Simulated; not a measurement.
Computed results, one entry a study.

```json
{"subject": "NiAg2S2, from a guessed structure to a relaxed one", "lattice_ang": [[-1.6199, 3.3471, 3.9562], [1.6199, -3.3471, 3.9562], [1.6199, 3.3471, -3.9562]], "atoms": [["Ag", 0.3005, 0.8005, 0.5], ["Ag", 0.6995, 0.1995, 0.5], ["Ni", 0.0, 1.0, 0.0], ["S", 0.7703, 0.5, 0.2703], ["S", 0.2297, 0.5, 0.7297]], "method": "DFT, PBE, plane-wave PAW, default files, scalar-relativistic, ferromagnetic start, cell and ions relaxed at zero pressure", "program": "unnamed code", "settings": "cutoff 420 eV, 9×9×9 k-mesh, Fermi-Dirac occupations, smearing width 0.05 eV, collinear spin, starting moments 0 0 1 0 0 μB", "cost": "1 run, 1.7 min in all on 4 threads of Arm Neoverse V2, shared host (the runs of this entry)", "notes": "The program’s warnings: seeded moment not kept.", "results": {"space_group_relaxed": "Immm", "conventional_cell": "a = 3.240, b = 6.694, c = 7.912 Å; α = 90.0°, β = 90.0°, γ = 90.0°", "volume_per_atom": "17.16 Å³ (guess 18.39)", "total_moment": "0.00 μB in the cell of 5 atoms"}}
```

[Logs are printed without paths, hosts, clocks, repeated set-up lines and the standing remarks that a program may print on its own settings, such as how far it seeks lower states.]

[Hosts, paths, dates, database ids (printed as entryN), source tags and the programs' standing remarks are cut or masked in the printed files.]
